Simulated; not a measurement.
# Dielectric response of Na2S (110) films, part 3 of 5

Aim: the electronic and static ε of antifluorite Na2S (110) from films of several thicknesses in a field.

Plane-wave DFT, PBE, built-in PAW (the session's first sound run).

So far. Step 7 (Field on, atoms free, 12 atoms, field -0.05 V/Å): The dipole is -0.0764 e·Å, and the gap on the mesh 2.249 eV. Step 8 (Response with the atoms relaxed, 12 atoms, units 4): The induced dipole is that of a conductor 9.14 Å thick.

## Step 9: Relaxation, 18 atoms, units 6

This step: plane-wave DFT, PBE, built-in PAW.

System of this step: Na2S (110), 6 units. The cell holds 18 atoms: 6 S and 12 Na. Cell: a = 4.624 Å, b = 6.540 Å, c = 29.561 Å, α = 90.0°, β = 90.0°, γ = 90.0°. It derives from Na2S (antifluorite Na2S). Vacuum lies along c.

The next thickness, treated alike, so that differences show the interior and the faces cancel.

The input, input.yaml:

```yaml
crystal:
  lattice:
    - [4.62447835, 0.0, 0.0]
    - [0.0, 6.54, 0.0]
    - [0.0, 0.0, 29.5611958724]
  atoms:
    - { symbol: S, position: [0.5, 0.5, 0.304453177] }
    - { symbol: Na, position: [0.0, 0.75, 0.304453177] }
    - { symbol: Na, position: [0.0, 0.25, 0.304453177] }
    - { symbol: S, position: [0.0, 0.0, 0.3826719062] }
    - { symbol: Na, position: [0.5, 0.25, 0.3826719062] }
    - { symbol: Na, position: [0.5, 0.75, 0.3826719062] }
    - { symbol: S, position: [0.5, 0.5, 0.4608906354] }
    - { symbol: Na, position: [0.0, 0.75, 0.4608906354] }
    - { symbol: Na, position: [0.0, 0.25, 0.4608906354] }
    - { symbol: S, position: [0.0, 0.0, 0.5391093646] }
    - { symbol: Na, position: [0.5, 0.25, 0.5391093646] }
    - { symbol: Na, position: [0.5, 0.75, 0.5391093646] }
    - { symbol: S, position: [0.5, 0.5, 0.6173280938] }
    - { symbol: Na, position: [0.0, 0.75, 0.6173280938] }
    - { symbol: Na, position: [0.0, 0.25, 0.6173280938] }
    - { symbol: S, position: [0.0, 0.0, 0.695546823] }
    - { symbol: Na, position: [0.5, 0.25, 0.695546823] }
    - { symbol: Na, position: [0.5, 0.75, 0.695546823] }
kpoints:
  mp_grid: { grid: [6, 4, 1] }
hamiltonian:
  xc: pbe
scf:
  occupations: { method: fixed }
  convergence: { dr2_threshold: 1.0e-09 }
efield:
  axis: 3
  dipole_correction: true
  ramp_position: 0.97
  ramp_width: 0.06
relax:
  f_tol: 0.003
  max_steps: 100
output:
  eigenvalues: true
  write_potential: true
  write_density: true
  volumetric_format: npy
  elf: true
```

On the command line:

```
dft run input.yaml --threads 4 --pin off --max-ram 8192MiB --backend cpu --events-out ev --progress --plain --runs-dir out
```

Numbers of over 12 decimals in the logs are rounded to 6 here.

What it wrote:

```text
[...]
Crystal: 18 atoms, lattice volume = 894.051 Å³
Basis set: ecut = 420 eV, 17497 PW (Γ), exchange–correlation on 64×90×400 points (8 copies of the dense FFT grid, shifted against one another)
Bands: 90, of which v1, the nominal top of the filled ones, is band 72 counted from 1 (71 counted from 0)
Symmetry: 4 space group operations
k-points: 12 of 24
[...]
- { symbol: Na, position: [0.500000, 0.749930, 0.539742] }
    - { symbol: S, position: [0.500000, 0.500000, 0.620191] }
    - { symbol: Na, position: [0, 0.751235, 0.617711] }
    - { symbol: Na, position: [0, 0.248765, 0.617711] }
    - { symbol: S, position: [0, 0, 0.693745] }
    - { symbol: Na, position: [0.500000, 0.228751, 0.694411] }
    - { symbol: Na, position: [0.500000, 0.771249, 0.694411] }
[key lines of the parts left out:]
SCF converged after 7 iterations
Free energy (F): -23267.393223 eV
Fermi energy:    -1.348954 eV
Dipole field:    D = -0.000000 V/Å  (p = -0.000000 e·Å, saw-weighted, corrected)
Work function:   Φ+ = 4.5757 eV   Φ− = 4.5757 eV
```

The job ended after 2.2 min (4 threads of Arm Neoverse V1, shared host; peak memory 2.2 GiB; 8.7 min of CPU time).

The steps of the relaxation:

```
step  energy less that of the first step (eV)  largest force component (eV/Å)
   1                                   0.0000                          0.5048
   2                                  -0.1714                          0.0845
   3                                  -0.1787                          0.0260
   4                                  -0.1790                          0.0049
   5                                  -0.1790                          0.0027
```

Forces are held to the 4 operations that the run works with; a distortion that breaks them can't arise in this run.

The atoms that moved most (Å):

```
atom     dx      dy      dz  length
Na18  0.000   0.139  -0.034   0.143
Na17  0.000  -0.139  -0.034   0.143
 Na2  0.000  -0.139   0.034   0.143
 Na3  0.000   0.139   0.034   0.143
 S13  0.000   0.000   0.085   0.085
  S4  0.000   0.000  -0.085   0.085
  S1  0.000   0.000   0.053   0.053
 S16  0.000   0.000  -0.053   0.053
```

The relaxation took 5 steps and lowered the energy by 0.18 eV; the largest force on the free atoms ends at 0.0027 eV/Å.

The gap is 2.24 eV, with the valence edge 4.58 eV and the conduction edge 2.34 eV under the upper vacuum level.

## Step 10: Single point, 18 atoms, units 6, field 0.1 V/Å

The input, input.yaml:

```yaml
crystal:
  lattice:
    - [4.62447835, 0.0, 0.0]
    - [0.0, 6.54, 0.0]
    - [0.0, 0.0, 29.5611958724]
  atoms:
    - { symbol: S, position: [0.5, 0.5, 0.3062547589] }
    - { symbol: Na, position: [0.0, 0.7287511304, 0.3055888559] }
    - { symbol: Na, position: [0.0, 0.2712488696, 0.3055888559] }
    - { symbol: S, position: [0.0, 0.0, 0.3798088182] }
    - { symbol: Na, position: [0.5, 0.2512351195, 0.3822888123] }
    - { symbol: Na, position: [0.5, 0.7487648805, 0.3822888123] }
    - { symbol: S, position: [0.5, 0.5, 0.4616376041] }
    - { symbol: Na, position: [0.0, 0.7500695517, 0.4602581986] }
    - { symbol: Na, position: [0.0, 0.2499304483, 0.4602581986] }
    - { symbol: S, position: [0.0, 0.0, 0.538362397] }
    - { symbol: Na, position: [0.5, 0.2500695518, 0.5397418] }
    - { symbol: Na, position: [0.5, 0.7499304482, 0.5397418] }
    - { symbol: S, position: [0.5, 0.5, 0.6201911838] }
    - { symbol: Na, position: [0.0, 0.7512351207, 0.6177111873] }
    - { symbol: Na, position: [0.0, 0.2487648793, 0.6177111873] }
    - { symbol: S, position: [0.0, 0.0, 0.6937452436] }
    - { symbol: Na, position: [0.5, 0.2287511301, 0.6944111431] }
    - { symbol: Na, position: [0.5, 0.7712488699, 0.6944111431] }
kpoints:
  mp_grid: { grid: [6, 4, 1] }
hamiltonian:
  xc: pbe
scf:
  occupations: { method: fixed }
  convergence: { dr2_threshold: 1.0e-10 }
efield:
  axis: 3
  dipole_correction: true
  ramp_position: 0.9481
  ramp_width: 0.1038
  amplitude: 0.1
output:
  write_potential: true
  write_density: true
  volumetric_format: npy
```

What it wrote:

```text
[...]
Crystal: 18 atoms, lattice volume = 894.051 Å³
Basis set: ecut = 420 eV, 17497 PW (Γ)
Bands: 90, of which v1, the nominal top of the filled ones, is band 72 counted from 1 (71 counted from 0)
Symmetry: 4 space group operations
k-points: 12 of 24
[...]
k-point 0: bands = [... 68 lower, -1.5626, -1.4183, -1.3832, -1.2920, 0.8323, 1.2809, 2.0225, 2.4631, ... 14 higher]
  k-point 1: bands = [... 68 lower, -1.6008, -1.4426, -1.3349, -1.3162, 1.3111, 1.6820, 2.2239, 2.6257, ... 14 higher]
  k-point 2: bands = [... 68 lower, -1.6019, -1.4616, -1.3413, -1.2905, 1.9390, 2.3289, 2.4378, 2.6981, ... 14 higher]
  k-point 11: bands = [... 68 lower, -1.6494, -1.5272, -1.3829, -1.2357, 2.4909, 2.8439, 3.3229, 3.3706, ... 14 higher]
[key lines of the parts left out:]
SCF converged after 13 iterations
Free energy (F): -23267.402540 eV
Fermi energy:    -1.195939 eV
Dipole field:    D = 0.036396 V/Å  (p = 0.179828 e·Å, saw-weighted, corrected)
```

Elapsed: 34 s, on 4 threads; peak memory 2.3 GiB; 2.2 min of CPU time.

The dipole is 0.180 e·Å, and the gap on the mesh 2.028 eV.

## Step 11: Single point, 18 atoms, units 6, field -0.1 V/Å

input.yaml: that of step 10 with these lines changed.

```diff
@@ -36,3 +36,3 @@
   ramp_width: 0.1038
-  amplitude: 0.1
+  amplitude: -0.1
 output:
```

What it wrote:

```text
[...]
Crystal: 18 atoms, lattice volume = 894.051 Å³
Basis set: ecut = 420 eV, 17497 PW (Γ)
Bands: 90, of which v1, the nominal top of the filled ones, is band 72 counted from 1 (71 counted from 0)
Symmetry: 4 space group operations
k-points: 12 of 24
[...]
k-point 0: bands = [... 68 lower, -1.5626, -1.4182, -1.3832, -1.2919, 0.8323, 1.2809, 2.0225, 2.4630, ... 14 higher]
  k-point 1: bands = [... 68 lower, -1.6008, -1.4426, -1.3349, -1.3161, 1.3110, 1.6821, 2.2239, 2.6257, ... 14 higher]
  k-point 2: bands = [... 68 lower, -1.6020, -1.4615, -1.3411, -1.2904, 1.9389, 2.3289, 2.4378, 2.6982, ... 14 higher]
  k-point 11: bands = [... 68 lower, -1.6494, -1.5273, -1.3828, -1.2356, 2.4909, 2.8439, 3.3227, 3.3707, ... 14 higher]
[key lines of the parts left out:]
SCF converged after 13 iterations
Free energy (F): -23267.402538 eV
Fermi energy:    -1.195867 eV
Dipole field:    D = -0.036392 V/Å  (p = -0.179809 e·Å, saw-weighted, corrected)
```

It took 34 s on 4 threads; peak memory 2.3 GiB; 2.2 min of CPU time.

The dipole is -0.180 e·Å, and the gap on the mesh 2.028 eV.

## Step 12: Response with the atoms held, 18 atoms, units 6

This step: plane-wave DFT, PBE, built-in PAW; response to a field along the normal, atoms held.

Local field over the applied field, running mean. From the potentials at -0.1 and 0.1 V/Å; running mean over 2.312 Å, taken twice. Table of local field over applied field by z:

```
z (Å)  local field over applied field
    5                           0.983
    6                           0.921
    7                           0.758
    8                           0.511
    9                           0.304
   10                           0.231
   11                           0.257
   12                           0.290
   13                           0.293
   14                           0.280
   15                           0.275
   16                           0.286
   17                           0.296
   18                           0.278
   19                           0.240
   20                           0.246
   21                           0.381
   22                           0.624
   23                           0.843
   24                           0.958
   25                           0.992
```

The induced dipole is that of a conductor 10.76 Å thick.

## Step 13: Relaxing the slab, 27 atoms, units 9

This step: plane-wave DFT, PBE, built-in PAW.

System of this step: Na2S (110), 9 units. The cell holds 27 atoms: 9 S and 18 Na. Cell: a = 4.624 Å, b = 6.540 Å, c = 36.498 Å, α = 90.0°, β = 90.0°, γ = 90.0°. It derives from Na2S (antifluorite Na2S). Vacuum lies along c.

The next thickness, treated alike, so that differences show the interior and the faces cancel.

The input, input.yaml:

```yaml
crystal:
  lattice:
    - [4.62447835, 0.0, 0.0]
    - [0.0, 6.54, 0.0]
    - [0.0, 0.0, 36.4979133958]
  atoms:
    - { symbol: S, position: [0.5, 0.5, 0.2465894393] }
    - { symbol: Na, position: [0.0, 0.75, 0.2465894393] }
    - { symbol: Na, position: [0.0, 0.25, 0.2465894393] }
    - { symbol: S, position: [0.0, 0.0, 0.3099420795] }
    - { symbol: Na, position: [0.5, 0.25, 0.3099420795] }
    - { symbol: Na, position: [0.5, 0.75, 0.3099420795] }
    - { symbol: S, position: [0.5, 0.5, 0.3732947197] }
    - { symbol: Na, position: [0.0, 0.75, 0.3732947197] }
    - { symbol: Na, position: [0.0, 0.25, 0.3732947197] }
    - { symbol: S, position: [0.0, 0.0, 0.4366473598] }
    - { symbol: Na, position: [0.5, 0.25, 0.4366473598] }
    - { symbol: Na, position: [0.5, 0.75, 0.4366473598] }
    - { symbol: S, position: [0.5, 0.5, 0.5] }
    - { symbol: Na, position: [0.0, 0.75, 0.5] }
    - { symbol: Na, position: [0.0, 0.25, 0.5] }
    - { symbol: S, position: [0.0, 0.0, 0.5633526402] }
    - { symbol: Na, position: [0.5, 0.25, 0.5633526402] }
    - { symbol: Na, position: [0.5, 0.75, 0.5633526402] }
    - { symbol: S, position: [0.5, 0.5, 0.6267052803] }
    - { symbol: Na, position: [0.0, 0.75, 0.6267052803] }
    - { symbol: Na, position: [0.0, 0.25, 0.6267052803] }
    - { symbol: S, position: [0.0, 0.0, 0.6900579205] }
    - { symbol: Na, position: [0.5, 0.25, 0.6900579205] }
    - { symbol: Na, position: [0.5, 0.75, 0.6900579205] }
    - { symbol: S, position: [0.5, 0.5, 0.7534105607] }
    - { symbol: Na, position: [0.0, 0.75, 0.7534105607] }
    - { symbol: Na, position: [0.0, 0.25, 0.7534105607] }
kpoints:
  mp_grid: { grid: [6, 4, 1] }
hamiltonian:
  xc: pbe
scf:
  occupations: { method: fixed }
  convergence: { dr2_threshold: 1.0e-09 }
efield:
  axis: 3
  dipole_correction: true
  ramp_position: 0.97
  ramp_width: 0.06
relax:
  f_tol: 0.003
  max_steps: 100
output:
  eigenvalues: true
  dos: { projected: true, e_range: [-7, 7] }
  write_potential: true
  write_density: true
  volumetric_format: npy
checkpoint:
  write: rel9.run
  compress: false
  write_wavefunctions: false
```

What it wrote:

```text
[...]
Crystal: 27 atoms, lattice volume = 1103.846 Å³
Basis set: ecut = 420 eV, 21603 PW (Γ), exchange–correlation on 64×90×500 points (8 copies of the dense FFT grid, shifted against one another)
Bands: 135, of which v1, the nominal top of the filled ones, is band 108 counted from 1 (107 counted from 0)
Symmetry: 4 space group operations
k-points: 12 of 24
[...]
- { symbol: S, position: [-1.2539460273650363e-18, 0, 0.692920] }
    - { symbol: Na, position: [0.500000, 0.251306, 0.691071] }
    - { symbol: Na, position: [0.500000, 0.748694, 0.691071] }
    - { symbol: S, position: [0.500000, 0.500000, 0.752668] }
    - { symbol: Na, position: [1.7894797422936115e-18, 0.728761, 0.753132] }
    - { symbol: Na, position: [-1.5452604946940819e-18, 0.271239, 0.753132] }
[key lines of the parts left out:]
SCF converged after 6 iterations
Free energy (F): -34901.818201 eV
Fermi energy:    -0.655995 eV
Dipole field:    D = 0.000000 V/Å  (p = 0.000000 e·Å, saw-weighted, corrected)
Work function:   Φ+ = 4.5717 eV   Φ− = 4.5717 eV
```

The job ended after 4.7 min (4 threads; peak memory 3.6 GiB; 18 min of CPU time).

Step by step:

```
step  energy less that of the first step (eV)  largest force component (eV/Å)
   1                                   0.0000                          0.5056
   2                                  -0.1726                          0.0788
   3                                  -0.1786                          0.0205
   4                                  -0.1788                          0.0049
   5                                  -0.1789                          0.0012
```

Forces are held to the 4 operations that the run works with; a distortion that breaks them can't arise in this run.

The atoms that moved most (Å):

```
atom     dx      dy      dz  length
 Na3  0.000   0.139   0.010   0.139
 Na2  0.000  -0.139   0.010   0.139
Na27  0.000   0.139  -0.010   0.139
Na26  0.000  -0.139  -0.010   0.139
 S22  0.000   0.000   0.104   0.104
  S4  0.000   0.000  -0.104   0.104
 Na8  0.000   0.000  -0.039   0.039
 Na9  0.000   0.000  -0.039   0.039
```

Running mean over 2.312 Å of the planar mean; the ramp of the sawtooth is left out. The electron's electrostatic potential energy less the highest filled level by z:

```
z (Å)  electron's electrostatic potential energy less the highest filled level (eV)
    4                                                                          4.57
    5                                                                          4.57
    6                                                                          4.54
    7                                                                          4.19
    8                                                                          1.25
    9                                                                        -0.491
   10                                                                        -0.671
   11                                                                        -0.426
   12                                                                        -0.372
   13                                                                        -0.451
   14                                                                        -0.479
   15                                                                        -0.412
   16                                                                        -0.449
   17                                                                        -0.408
   18                                                                        -0.474
   19                                                                        -0.435
   20                                                                        -0.435
   21                                                                        -0.442
   22                                                                        -0.426
   23                                                                        -0.499
   24                                                                        -0.386
   25                                                                        -0.408
   26                                                                        -0.585
   27                                                                        -0.572
   28                                                                        -0.156
   29                                                                          3.23
   30                                                                          4.46
   31                                                                          4.56
   32                                                                          4.57
   33                                                                          4.57
```

The relaxation took 5 steps and lowered the energy by 0.18 eV; the largest force on the free atoms ends at 0.0012 eV/Å.

The gap is 2.23 eV, with the valence edge 4.57 eV and the conduction edge 2.34 eV under the upper vacuum level.

## Step 14: Single point, 27 atoms, units 9, field 0.1 V/Å

The input, input.yaml:

```yaml
crystal:
  lattice:
    - [4.62447835, 0.0, 0.0]
    - [0.0, 6.54, 0.0]
    - [0.0, 0.0, 36.4979133958]
  atoms:
    - { symbol: S, position: [0.5, 0.5, 0.247332147] }
    - { symbol: Na, position: [0.0, 0.7287608664, 0.2468681601] }
    - { symbol: Na, position: [0.0, 0.2712391336, 0.2468681601] }
    - { symbol: S, position: [0.0, 0.0, 0.3070799273] }
    - { symbol: Na, position: [0.5, 0.2513063917, 0.3089286944] }
    - { symbol: Na, position: [0.5, 0.7486936083, 0.3089286944] }
    - { symbol: S, position: [0.5, 0.5, 0.3729832939] }
    - { symbol: Na, position: [0.0, 0.7500144421, 0.3722206074] }
    - { symbol: Na, position: [0.0, 0.2499855579, 0.3722206074] }
    - { symbol: S, position: [0.0, 0.0, 0.4360028053] }
    - { symbol: Na, position: [0.5, 0.2505623884, 0.4362897117] }
    - { symbol: Na, position: [0.5, 0.7494376116, 0.4362897117] }
    - { symbol: S, position: [0.5, 0.5, 0.4999999976] }
    - { symbol: Na, position: [0.0, 0.7503715356, 0.4999999972] }
    - { symbol: Na, position: [0.0, 0.2496284644, 0.4999999972] }
    - { symbol: S, position: [0.0, 0.0, 0.5639971918] }
    - { symbol: Na, position: [0.5, 0.2505623896, 0.5637102843] }
    - { symbol: Na, position: [0.5, 0.7494376104, 0.5637102843] }
    - { symbol: S, position: [0.5, 0.5, 0.6270167067] }
    - { symbol: Na, position: [0.0, 0.7500144443, 0.6277793918] }
    - { symbol: Na, position: [0.0, 0.2499855557, 0.6277793918] }
    - { symbol: S, position: [0.0, 0.0, 0.6929200767] }
    - { symbol: Na, position: [0.5, 0.2513063933, 0.6910713082] }
    - { symbol: Na, position: [0.5, 0.7486936067, 0.6910713082] }
    - { symbol: S, position: [0.5, 0.5, 0.7526678572] }
    - { symbol: Na, position: [0.0, 0.7287608671, 0.7531318431] }
    - { symbol: Na, position: [0.0, 0.2712391329, 0.7531318431] }
kpoints:
  mp_grid: { grid: [6, 4, 1] }
hamiltonian:
  xc: pbe
scf:
  occupations: { method: fixed }
  convergence: { dr2_threshold: 1.0e-10 }
efield:
  axis: 3
  dipole_correction: true
  ramp_position: 0.9586
  ramp_width: 0.0828
  amplitude: 0.1
output:
  write_potential: true
  write_density: true
  volumetric_format: npy
```

What it wrote:

```text
[...]
Crystal: 27 atoms, lattice volume = 1103.846 Å³
Basis set: ecut = 420 eV, 21603 PW (Γ)
Bands: 135, of which v1, the nominal top of the filled ones, is band 108 counted from 1 (107 counted from 0)
Symmetry: 4 space group operations
k-points: 12 of 24
[...]
k-point 0: bands = [... 104 lower, -0.7799, -0.6256, -0.6007, -0.5081, 1.4270, 1.8503, 2.2637, 2.8336, ... 23 higher]
  k-point 1: bands = [... 104 lower, -0.8190, -0.6629, -0.5486, -0.5320, 1.8963, 2.3519, 2.5981, 3.0276, ... 23 higher]
  k-point 2: bands = [... 104 lower, -0.8671, -0.6790, -0.5566, -0.5042, 2.5185, 2.9893, 3.1163, 3.3058, ... 23 higher]
  k-point 11: bands = [... 104 lower, -0.9300, -0.8835, -0.6003, -0.4459, 3.0637, 3.6102, 3.9078, 3.9393, ... 23 higher]
[key lines of the parts left out:]
SCF converged after 13 iterations
Free energy (F): -34901.832038 eV
Fermi energy:    -0.408206 eV
Dipole field:    D = 0.043125 V/Å  (p = 0.263073 e·Å, saw-weighted, corrected)
```

Run time: 77 s. Hardware: 4 threads; peak memory 3.7 GiB; 5.1 min of CPU time.

The dipole is 0.263 e·Å, and the gap on the mesh 1.835 eV.

(Continued in part 4 of 5.)

[Logs are printed without paths, hosts, clocks, repeated set-up lines and the standing remarks that a program may print on its own settings, such as how far it seeks lower states.]

[Hosts, paths, dates, database ids (printed as entryN), source tags and the programs' standing remarks are cut or masked in the printed files.]

[Maps of the electrostatic potential energy from the program leave out the sawtooth potential of an applied field or a dipole correction, so their vacuum need not be flat; planar profiles and work functions include it.]
